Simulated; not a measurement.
**λ, α²F and ρ(T) of Pt-Al-Pt stack of (100) layers**

Aim: how strongly do electrons couple to phonons in Pt-Al-Pt stack of (100) layers, and what resistivity does that give?

Calculated with an electronic-structure code; DFT PBEsol, scalar-relativistic, plane waves, PAW; PAW set soft_1.

## Step 1: The starting structure

The cell holds 3 atoms: 2 Pt and 1 Al. Cell: a = 2.864 Å, b = 2.864 Å, c = 15.050 Å, α = 90.0°, β = 90.0°, γ = 90.0°. Vacuum lies along c.

## Step 2: Rough relaxation

The start is far from rest, so a relaxation with loose thresholds does the first part.

File input.yaml:

```yaml
crystal:
  lattice:
    - [2.86378, 0.0, 0.0]
    - [0.0, 2.86378, 0.0]
    - [0.0, 0.0, 15.05]
  atoms:
    - { symbol: Pt, position: [0.0, 0.0, 0.3654485] }
    - { symbol: Al, position: [0.5, 0.5, 0.5] }
    - { symbol: Pt, position: [0.0, 0.0, 0.6345515] }
  periodic: [true, true, false]
kpoints:
  mp_grid: { grid: [8, 8, 1] }
hamiltonian:
  xc: pbesol
  pseudopotentials: { kind: paw, paw: { folder: soft_1 }, xc_functional: pbe }
scf:
  occupations: { method: gaussian, width: 0.1 }
output:
  forces: true
  stress: true
  eigenvalues: true
relax:
  adjacent_minimum: "off"
  f_tol: 0.05
  max_steps: 80
  cell: { stress_2d_tol: 0.02 }
```

Command:

```console
> dft run input.yaml --threads 4 --pin off --max-ram 12288MiB --backend cpu --events-out ev --progress --plain --runs-dir out
```

Numbers of over 12 decimals in the logs are rounded to 6 here.

Output:

```text
Warning: crystal.periodic: the lattice vector that does not repeat stood 0.000° off the slab's normal, 15.050 Å along it as the deck builds it. The run solves the slab on a vector along the normal, 31.900 Å long, with every atom where it was (on the deck's vector they left 11.00 Å outside them, and the widest stretch free of ions among them is 2.03 Å). A fractional position that the run reports is one of the run's ce [...]
The last accepted step is kept in <dir> (removed where the run ends without a failure and the disk answers)
crystal.periodic: the lattice vector that does not repeat stood 0.000° off the slab's normal, 15.050 Å along it as the deck builds it. The run solves the slab on a vector along the normal, 31.900 Å long, with every atom where it was (on the deck's vector they left 11.00 Å outside them, and the widest stretch free of ions among them is 2.03 Å). A fractional position that the run reports is one of the run's cell, which [...]
Engine: dft, aarch64-unknown-linux-gnu
Pseudopotentials: kind: paw
Pseudopotential: Pt, paw, valence charge 18, recommended cutoff 420 eV (normal), soft_1/Pt.paw
Pseudopotential: Al, paw, valence charge 3, recommended cutoff 420 eV (normal), soft_1/Al.paw
Functional definition: PBEsol
  exchange = pbesol_x
  correlation = pbesol_c
Crystal: 3 atoms, lattice volume = 261.619 Å³
Basis set: ecut = 420 eV, 5135 PW (Γ), exchange–correlation on 40×40×432 points (8 copies of the dense FFT grid, shifted against one another)
Bands: 24, of which v1, the nominal top of the filled ones, is band 20 counted from 1 (19 counted from 0)
Symmetry: 16 space group operations
Space group: P4/mmm (ITA 123), of the structure as read, at distance tolerance 6.4e-5 Å
k-points: 15 of 64
Non-local potential: Pt, projectors of the file, l = 0: 3, l = 1: 2, l = 2: 2, l = 3: 1
Non-local potential: Al, projectors of the file, l = 0: 2, l = 1: 2, l = 2: 1
PAW form: soft (Blöchl's): semilocal exchange-correlation on the pseudo side does not see the compensation charge
PAW frozen core: Pt, regenerated for the run's functional, and the local potential with it (the file was generated under x = pbe(κ = 0.804, μ = 0.219515), c = pbe(β = 0.066725))
PAW frozen core: Al, regenerated for the run's functional, and the local potential with it (the file was generated under x = pbe(κ = 0.804, μ = 0.219515), c = pbe(β = 0.066725))
PAW one-centre angular grid: Pt, 590 points (default); XC on 64 Gauss nodes
PAW one-centre angular grid: Al, 110 points (default); XC on 64 Gauss nodes
Initial density: superposition of atomic densities (neutral atoms: chi_scale 0, normalization atom)
Initial wavefunctions: pseudopotential atomic-orbital guess
Functional: x = pbesol(κ = 0.804, μ = 0.123457), c = pbesol(β = 0.046)
SCF iter   1: F=—  HF=-25295.815195 eV  |F-HF|=—  |Δ(HF+E_count)|=         —  Δρ=3.35e-2  dr2=5.25e0  ethr=3.10e-3  ⟨swp⟩=14.3  Hψ=2884  notcnv=0
preconditioner: auto → LDOS  [insulator: Δε(μ)=0.111 eV  Ē_g=5.896 eV  σ=0.100 eV  W_gap=0.56  n_scr=20 (ndim 8)  ℏωp=11.0 eV  f_vac=0.742  D(μ)=2.90/eV (n_scr^D=14)  ε∞_Penn≈4.5  β→1.0]
SCF iter   2: F=—  HF=-25295.607980 eV  |F-HF|=—  |Δ(HF+E_count)|=   2.07e-1  Δρ=2.81e-2  dr2=4.96e0  ethr=3.10e-3  ⟨swp⟩=4.3  Hψ=1155  notcnv=0  defer=8
SCF iter   3: F=—  HF=-25294.803664 eV  |F-HF|=—  |Δ(HF+E_count)|=   8.04e-1  Δρ=3.23e-3  dr2=9.85e-2  ethr=3.10e-3  ⟨swp⟩=3.5  Hψ=986  notcnv=0  defer=8
SCF iter   4: F=—  HF=-25294.792285 eV  |F-HF|=—  |Δ(HF+E_count)|=   1.14e-2  Δρ=1.48e-3  dr2=6.81e-3  ethr=2.53e-4  ⟨swp⟩=2.9  Hψ=874  notcnv=0  defer=8
SCF iter   5: F=—  HF=-25294.790931 eV  |F-HF|=—  |Δ(HF+E_count)|=   1.35e-3  Δρ=3.19e-4  dr2=1.18e-4  ethr=1.75e-5  ⟨swp⟩=3.9  Hψ=850  notcnv=0  defer=8
SCF iter   6: F=—  HF=-25294.791054 eV  |F-HF|=—  |Δ(HF+E_count)|=   1.23e-4  Δρ=9.25e-5  dr2=2.60e-5  ethr=3.02e-7  ⟨swp⟩=3.5  Hψ=869  notcnv=0  defer=8
SCF iter   7: F=—  HF=-25294.791023 eV  |F-HF|=—  |Δ(HF+E_count)|=   3.17e-5  Δρ=3.15e-5  dr2=3.01e-6  ethr=6.68e-8  ⟨swp⟩=3.1  Hψ=646  notcnv=0  defer=8
iter 8 did not close the SCF: its close was put off until two iterations running show no level that it waits for move by more than its bar (scf_convergence_deferred on its scf_iter line)
SCF iter   8: F=-25294.791022 eV  HF=-25294.791022 eV  |F-HF|=2.41e-8  |Δ(HF+E_count)|=   1.83e-7  Δρ=6.93e-6  dr2=6.19e-8  ethr=2.56e-10  ⟨swp⟩=13.8  Hψ=2900  notcnv=0
iter 9 did not close the SCF: its close was put off until two iterations running show no level that it waits for move by more than its bar (scf_convergence_deferred on its scf_iter line)
SCF iter   9: F=-25294.791022 eV  HF=-25294.791022 eV  |F-HF|=1.12e-8  |Δ(HF+E_count)|=   3.76e-8  Δρ=1.18e-6  dr2=1.41e-9  ethr=1.59e-10  ⟨swp⟩=4.5  Hψ=1580  notcnv=0
SCF iter  10: F=-25294.791022 eV  HF=-25294.791022 eV  |F-HF|=7.82e-10  |Δ(HF+E_count)|=   1.08e-8  Δρ=5.92e-8  dr2=5.42e-12  ethr=3.61e-12  ⟨swp⟩=4.0  Hψ=1457  notcnv=0
SCF 1 converged in 10 iterations: F = -25294.791022 eV  dr2 = 5.42e-12
  greatest PAW one-centre occupation: 1.000 electrons in one spin orbital (limit 2), on the Pt atom at site 2 (counted from 0), in its partial waves of l = 0
relax step   1: F+E_penalty+E_count = -25294.79102241 eV  Δ(F+E_penalty+E_count) = +0.000e0 eV  max|allowed force component| = 2.599e0 eV/Å  Δτ_max = 0.0000 Å  P = -15.119 N/m  Ω = 261.619 Å³  fix = [c, alpha, beta]  reactions: c +0.000 N/m  (10 SCF iters, dr2 threshold 1.00e-7 eV, accepted)
Crystal: 3 atoms, lattice volume = 254.508 Å³
Basis set: ecut = 420 eV, 5023 PW (Γ), exchange–correlation on 40×40×432 points (8 copies of the dense FFT grid, shifted against one another)
Initial density: handed on by an earlier stage of this run
Initial wavefunctions: those handed on with the density
iter 1 solved again at ethr=1.78e-3 eV; its pass at ethr=3.10e-3 eV (dr2=6.93e-1 eV) is discarded
SCF iter   1: F=—  HF=-25295.982916 eV  |F-HF|=—  |Δ(HF+E_count)|=         —  Δρ=1.19e-2  dr2=7.09e-1  ethr=1.78e-3  ⟨swp⟩=1.7  Hψ=2968  notcnv=0
preconditioner: auto → LDOS  [metal: Δε(μ)=0.011 eV  Ē_g=6.504 eV  σ=0.100 eV  W_gap=0.06  n_scr=20 (ndim 8)  ℏωp=11.2 eV  f_vac=0.757  D(μ)=3.33/eV (n_scr^D=14)  β→1.0]
SCF iter   2: F=—  HF=-25295.886789 eV  |F-HF|=—  |Δ(HF+E_count)|=   9.61e-2  Δρ=7.11e-3  dr2=2.11e-1  ethr=1.78e-3  ⟨swp⟩=3.3  Hψ=798  notcnv=0
SCF iter   3: F=—  HF=-25295.850017 eV  |F-HF|=—  |Δ(HF+E_count)|=   3.68e-2  Δρ=1.19e-3  dr2=1.40e-2  ethr=5.41e-4  ⟨swp⟩=2.6  Hψ=741  notcnv=0  defer=9
[...]
iter 1 solved again at ethr=1.60e-3 eV; its pass at ethr=3.10e-3 eV (dr2=6.23e-1 eV) is discarded
SCF iter   1: F=—  HF=-25296.464835 eV  |F-HF|=—  |Δ(HF+E_count)|=         —  Δρ=1.21e-2  dr2=6.38e-1  ethr=1.60e-3  ⟨swp⟩=1.6  Hψ=2986  notcnv=0
preconditioner: auto → LDOS  [insulator: Δε(μ)=0.148 eV  Ē_g=7.368 eV  σ=0.100 eV  W_gap=0.55  n_scr=20 (ndim 8)  ℏωp=11.3 eV  f_vac=0.768  D(μ)=2.34/eV (n_scr^D=12)  ε∞_Penn≈3.4  β→1.0]
SCF iter   2: F=—  HF=-25296.403204 eV  |F-HF|=—  |Δ(HF+E_count)|=   6.16e-2  Δρ=8.84e-3  dr2=4.40e-1  ethr=1.60e-3  ⟨swp⟩=3.9  Hψ=792  notcnv=0
SCF iter   3: F=—  HF=-25296.325634 eV  |F-HF|=—  |Δ(HF+E_count)|=   7.76e-2  Δρ=1.68e-3  dr2=3.17e-2  ethr=1.13e-3  ⟨swp⟩=2.9  Hψ=794  notcnv=0  defer=10
SCF iter   4: F=—  HF=-25296.321813 eV  |F-HF|=—  |Δ(HF+E_count)|=   3.82e-3  Δρ=7.45e-4  dr2=1.52e-3  ethr=8.13e-5  ⟨swp⟩=3.3  Hψ=722  notcnv=0  defer=10
SCF iter   5: F=—  HF=-25296.321910 eV  |F-HF|=—  |Δ(HF+E_count)|=   9.75e-5  Δρ=1.74e-4  dr2=8.76e-5  ethr=3.90e-6  ⟨swp⟩=3.5  Hψ=807  notcnv=0  defer=10
SCF iter   6: F=—  HF=-25296.321969 eV  |F-HF|=—  |Δ(HF+E_count)|=   5.82e-5  Δρ=3.97e-5  dr2=2.38e-6  ethr=2.25e-7  ⟨swp⟩=3.3  Hψ=742  notcnv=0  defer=10
iter 7 did not close the SCF: its close was put off until two iterations running show no level that it waits for move by more than its bar (scf_convergence_deferred on its scf_iter line)
SCF iter   7: F=-25296.321975 eV  HF=-25296.321975 eV  |F-HF|=2.16e-7  |Δ(HF+E_count)|=   6.27e-6  Δρ=8.19e-6  dr2=2.13e-7  ethr=7.69e-10  ⟨swp⟩=17.0  Hψ=2800  notcnv=0
iter 8 did not close the SCF: its close was put off until two iterations running show no level that it waits for move by more than its bar (scf_convergence_deferred on its scf_iter line)
SCF iter   8: F=-25296.321975 eV  HF=-25296.321975 eV  |F-HF|=3.38e-8  |Δ(HF+E_count)|=   2.91e-7  Δρ=1.82e-6  dr2=8.23e-9  ethr=5.47e-10  ⟨swp⟩=5.9  Hψ=1761  notcnv=0
SCF iter   9: F=-25296.321975 eV  HF=-25296.321975 eV  |F-HF|=5.10e-9  |Δ(HF+E_count)|=   3.24e-8  Δρ=3.43e-7  dr2=2.21e-10  ethr=2.11e-11  ⟨swp⟩=4.4  Hψ=1470  notcnv=0
SCF 3 converged in 9 iterations: F = -25296.321975 eV  dr2 = 2.21e-10
relax step   3: F+E_penalty+E_count = -25296.32197511 eV  Δ(F+E_penalty+E_count) = -4.731e-1 eV  max|allowed force component| = 1.932e-2 eV/Å  Δτ_max = 0.1950 Å  P = -1.354 N/m  Ω = 247.265 Å³  energy of the carried Pulay correction = +7.230e-4 eV  fix = [c, alpha, beta]  reactions: c +0.000 N/m  (9 SCF iters, dr2 threshold 3.00e-7 eV, accepted)
[...]
relax step   4: F+E_penalty+E_count = -25296.32542540 eV  Δ(F+E_penalty+E_count) = -3.450e-3 eV  max|allowed force component| = 1.889e-3 eV/Å  Δτ_max = 0.0122 Å  P = +0.452 N/m  Ω = 243.438 Å³  energy of the carried Pulay correction = +9.227e-4 eV  fix = [c, alpha, beta]  reactions: c +0.000 N/m  (6 SCF iters, dr2 threshold 3.00e-7 eV, accepted)
[...]
relax step   5: F+E_penalty+E_count = -25296.32579033 eV  Δ(F+E_penalty+E_count) = -3.649e-4 eV  max|allowed force component| = 7.464e-4 eV/Å  Δτ_max = 0.0036 Å  P = -0.006 N/m  Ω = 244.417 Å³  energy of the carried Pulay correction = +8.714e-4 eV  fix = [c, alpha, beta]  reactions: c +0.000 N/m  (7 SCF iters, dr2 threshold 2.58e-7 eV, accepted)
Initial wavefunctions: pseudopotential atomic-orbital guess (no wavefunctions were taken with the density)
iter 1 solved again at ethr=3.86e-7 eV; its pass at ethr=3.10e-3 eV (dr2=1.51e-4 eV) is discarded
SCF iter   1: F=—  HF=-25296.324748 eV  |F-HF|=—  |Δ(HF+E_count)|=         —  Δρ=7.02e-5  dr2=2.01e-6  ethr=3.86e-7  ⟨swp⟩=5.7  Hψ=4498  notcnv=0
preconditioner: auto → LDOS  [metal: Δε(μ)=0.086 eV  Ē_g=7.406 eV  σ=0.100 eV  W_gap=0.41  n_scr=20 (ndim 8)  ℏωp=11.4 eV  f_vac=0.768  D(μ)=2.08/eV (n_scr^D=12)  β→1.0]
SCF iter   2: F=—  HF=-25296.324737 eV  |F-HF|=—  |Δ(HF+E_count)|=   1.16e-5  Δρ=1.52e-5  dr2=5.19e-7  ethr=5.16e-9  ⟨swp⟩=3.7  Hψ=947  notcnv=0
SCF iter   3: F=—  HF=-25296.324737 eV  |F-HF|=—  |Δ(HF+E_count)|=   1.10e-7  Δρ=7.02e-6  dr2=2.11e-7  ethr=1.33e-9  ⟨swp⟩=3.1  Hψ=827  notcnv=0
SCF iter   4: F=—  HF=-25296.324737 eV  |F-HF|=—  |Δ(HF+E_count)|=   4.63e-8  Δρ=2.52e-6  dr2=1.67e-8  ethr=5.41e-10  ⟨swp⟩=3.2  Hψ=686  notcnv=0
SCF iter   5: F=—  HF=-25296.324737 eV  |F-HF|=—  |Δ(HF+E_count)|=  5.86e-10  Δρ=4.72e-7  dr2=8.50e-10  ethr=4.29e-11  ⟨swp⟩=3.3  Hψ=784  notcnv=0
SCF iter   6: F=—  HF=-25296.324737 eV  |F-HF|=—  |Δ(HF+E_count)|=   2.18e-9  Δρ=1.18e-7  dr2=1.84e-11  ethr=2.18e-12  ⟨swp⟩=3.4  Hψ=808  notcnv=0
SCF iter   7: F=-25296.324737 eV  HF=-25296.324737 eV  |F-HF|=8.37e-11  |Δ(HF+E_count)|=  7.13e-10  Δρ=2.61e-8  dr2=7.54e-13  ethr=1.00e-12  ⟨swp⟩=15.7  Hψ=2851  notcnv=0
SCF 6 converged in 7 iterations: F = -25296.324737 eV  dr2 = 7.54e-13
relax step   6: F+E_penalty+E_count = -25296.32473670 eV  Δ(F+E_penalty+E_count) = +1.054e-3 eV  max|allowed force component| = 9.123e-4 eV/Å  Δτ_max = 0.0000 Å  P = +0.002 N/m  Ω = 244.417 Å³  fix = [c, alpha, beta]  reactions: c +0.000 N/m  stress off target by 2.42e-3 N/m on what of the cell is left free  SCF on the basis re-selected at this cell (its energy is not comparable with the rows above)  (7 SCF iters)
basis re-selected at this cell: Δ(F+E_penalty+E_count) = +1.054e-3 eV, ΔP = +0.008 N/m vs the last step (what re-selecting the basis moved, of the pressure what is left beyond the Pulay correction that the steps carried, after the strain that the cell walked since its last selection, with what the two solves' SCF thresholds leave and, on support functions, any second-order correction that the steps lacked; it is no m [...]
SCF converged after 7 iterations
Free energy (F): -25296.324737 eV
Harris-Foulkes:  -25296.324737 eV  (|F-HF|=8.37e-11)
Internal energy: -25296.314319 eV  (E = F + TS)
E sigma→0 (E₀):  -25296.319528 eV
Entropy (-TS):   -0.010418 eV (-3.473 meV/atom)
Fermi energy:    -5.337395 eV
--- Per-component energies (eV) ---
  E_band       = -1296.635722
  E_kinetic    = 1224.178600
  E_local      = -113357.158805  (includes V_loc(G=0)·N_el)
  E_nonlocal   = 424.978631
  E_hartree    = 55815.588334
  E_xc         = -500.857443
  E_vxc        = -572.857972  (∫ρ·V_xc dr)
  E_paw        = -19150.219623  (= ΣΔE_a)
  E_vpaw       = -646.955045  (= ΣTr[D̂ρ^β])
  E_aug_tail   = 0.002269  (compensation charges beyond the density's cutoff)
  E_ewald      = 50246.580516
  E_core_change = 0.593202  (= ΣΔE_core)
  E_smearing   = -0.010418  (= −TS)
  E_closure    = -0.000000  (closes the sum)
  Σ components = -25296.324737   (vs F -25296.324737, Δ=0.00e0)
--- Forces (eV/Å), atoms counted from 1 ---
  atom   1  Pt    -0.00000000     0.00000000    -0.00091234
  atom   2  Al     0.00000000     0.00000000     0.00000000
  atom   3  Pt    -0.00000000     0.00000000     0.00091234
  max |Σ_I F_I| component: 1.08e-19 eV/Å
--- 2D stress c σ (N/m, compression-positive) ---
        0.002417      -0.000000       0.000000
       -0.000000       0.002417       0.000000
        0.000000       0.000000       0.000000
  P = ½ c Tr σ = 0.0024 N/m
--- Band table (eV; the first three rows and the last of 15) ---
  k-point 0: bands = [... 16 lower, -6.4962, -6.4962, -5.8922, -5.5691, -5.5195, -3.2239, -0.0867, 0.0569]
  k-point 1: bands = [... 16 lower, -6.9852, -6.4579, -5.8781, -5.8240, -5.2020, -2.5375, 0.2131, 0.3846]
  k-point 2: bands = [... 16 lower, -6.8820, -6.5484, -6.5090, -6.2942, -4.2295, -1.1840, -0.5297, 1.0974]
  k-point 14: bands = [... 16 lower, -4.1758, -4.1618, -3.3351, -3.3351, -0.8939, -0.5846, -0.5846, -0.4659]
--- Relaxed structure (5 steps of the walk, 5 accepted, 1 SCFs on fresh bases) ---
  F+E_penalty+E_count = -25296.32473670 eV   max|allowed force component| = 9.123e-4 eV/Å   (the final SCF, on the basis selected at the relaxed cell)
  cell:  # Å, volume = 244.4170 Å³
    - [2.768027, 0, 0.0]
    - [0, 2.768027, 0.0]
    - [0.0, 0.0, 31.900000]
  atoms:
    - { symbol: Pt, position: [0, 0, 0.184399] }
    - { symbol: Al, position: [0.500000, 0.500000, 0.235893] }
    - { symbol: Pt, position: [0, 0, 0.287388] }
```

Wall time 14 s (4 threads of Arm Neoverse V1, shared host); peak memory 0.56 GiB.

Relaxation path:

```csv
step,energy less that of the first step (eV),largest force component (eV/Å),volume (Å³)
1,0.0000,2.5990,261.62
2,-1.0578,1.7564,254.51
3,-1.5310,0.0193,247.26
4,-1.5344,0.0019,243.44
5,-1.5348,0.0007,244.42
6*,-1.5337,0.0009,244.42
```

Relaxation steps marked * repeat the geometry before them on a plane-wave basis chosen anew for their cell, so energy and pressure can jump there.

Forces are held to the 16 operations that the run works with; a distortion that breaks them can't arise in this run.

```csv
cell as run,before,after,change
a (Å),2.864,2.768,-3.3 %
b (Å),2.864,2.768,-3.3 %
```

The atoms that moved most (Å, along periodic axes as changes of fractional coordinates times the final cell, across vacuum about the mean position):

```csv
atom,dx,dy,dz,length
Pt3,0.000,0.000,-0.382,0.382
Pt1,0.000,0.000,0.382,0.382
```

The relaxed structure:

```cif
data_structure
_symmetry_space_group_name_H-M 'P 1'
_symmetry_Int_Tables_number 1
_cell_length_a 2.7680
_cell_length_b 2.7680
_cell_length_c 31.9000
_cell_angle_alpha 90.000
_cell_angle_beta 90.000
_cell_angle_gamma 90.000
_cell_volume 244.42
loop_
_atom_site_label
_atom_site_type_symbol
_atom_site_fract_x
_atom_site_fract_y
_atom_site_fract_z
_atom_site_occupancy
Pt1 Pt 0.00000 0.00000 0.18440 1
Al2 Al 0.50000 0.50000 0.23589 1
Pt3 Pt 0.00000 0.00000 0.28739 1
```

Numbers from this step:

```yaml
metallic_on_mesh: yes
gap_on_the_k_mesh: 0 eV
```

The relaxation ends with a largest force component of 9.1e-4 eV/Å.

## Step 3: Relaxing cell and atoms

The structure is brought to rest under this functional.

input.yaml, the sections that differ from step 2:

```yaml
crystal:
  lattice:
    - [2.7680269972, 0.0, 0.0]
    - [0.0, 2.7680269972, 0.0]
    - [0.0, 0.0, 31.9000003]
  atoms:
    - { symbol: Pt, position: [0.0, 0.0, 0.1843988802] }
    - { symbol: Al, position: [0.5, 0.5, 0.2358934147] }
    - { symbol: Pt, position: [0.0, 0.0, 0.2873879492] }
  periodic: [true, true, false]
kpoints:
  mp_grid: { grid: [10, 10, 1] }
relax:
  adjacent_minimum: "off"
  f_tol: 0.005
  max_steps: 80
  cell: { stress_2d_tol: 0.02 }
# hamiltonian, scf, output: as in step 2
```

Output:

```text
[the first part of the log is left out]
  E_paw        = -19150.212472  (= ΣΔE_a)
  E_vpaw       = -646.994077  (= ΣTr[D̂ρ^β])
  E_aug_tail   = 0.002276  (compensation charges beyond the density's cutoff)
  E_ewald      = 50553.069233
  E_core_change = 0.593202  (= ΣΔE_core)
  E_smearing   = -0.005626  (= −TS)
  E_closure    = -0.000000  (closes the sum)
  Σ components = -25296.326210   (vs F -25296.326210, Δ=0.00e0)
--- Forces (eV/Å), atoms counted from 1 ---
  atom   1  Pt     0.00000000     0.00000000     0.00020615
[...]
-0.008190       0.000000       0.000000
        0.000000      -0.008190       0.000000
        0.000000       0.000000       0.000000
  P = ½ c Tr σ = -0.0082 N/m
--- Band table (eV; the first three rows and the last of 21) ---
[...]
--- Relaxed structure (3 steps of the walk, 3 accepted, 1 SCFs on fresh bases) ---
[...]
cell:  # Å, volume = 242.4262 Å³
    - [2.756731, 0.0, 0.0]
    - [0.0, 2.756731, 0.0]
    - [0.0, 0.0, 31.9000003]
  atoms:
    - { symbol: Pt, position: [0, 0, 0.183927] }
    - { symbol: Al, position: [0.5, 0.5, 0.235893] }
    - { symbol: Pt, position: [0, 0, 0.287860] }
```

Run time: 12 s. Hardware: 4 threads; peak memory 0.57 GiB; 43 s of CPU time.

Step by step:

```csv
step,energy less that of the first step (eV),largest force component (eV/Å),volume (Å³)
1,0.0000,0.0909,244.42
2,-0.0026,0.0324,241.74
3,-0.0028,0.0002,242.43
4,-0.0027,0.0002,242.43
```

The log counts 1 steps on a newly chosen plane-wave basis, not all of them marked here; energy and pressure can jump at such steps.

```csv
cell as run,before,after,change
a (Å),2.768,2.757,-0.4 %
b (Å),2.768,2.757,-0.4 %
```

The atoms that moved most (Å, along periodic axes as changes of fractional coordinates times the final cell, across vacuum about the mean position):

```csv
atom,dx,dy,dz,length
Pt1,0.000,0.000,-0.015,0.015
Pt3,0.000,0.000,0.015,0.015
```

The relaxed structure:

```xyz
3
Lattice="2.7567 0.0000 0.0000 0.0000 2.7567 0.0000 0.0000 0.0000 31.9000" Properties=species:S:1:pos:R:3
Pt    0.0000    0.0000    5.8673
Al    1.3784    1.3784    7.5250
Pt    0.0000    0.0000    9.1827
```

The relaxation ends with a largest force component of 2.1e-4 eV/Å.

(Part 1 of 4 ends here.)

[Logs are printed without paths, hosts, clocks, repeated set-up lines and the standing remarks that a program may print on its own settings, such as how far it seeks lower states.]

[Hosts, paths, dates, database ids (printed as entryN), source tags and the programs' standing remarks are cut or masked in the printed files.]
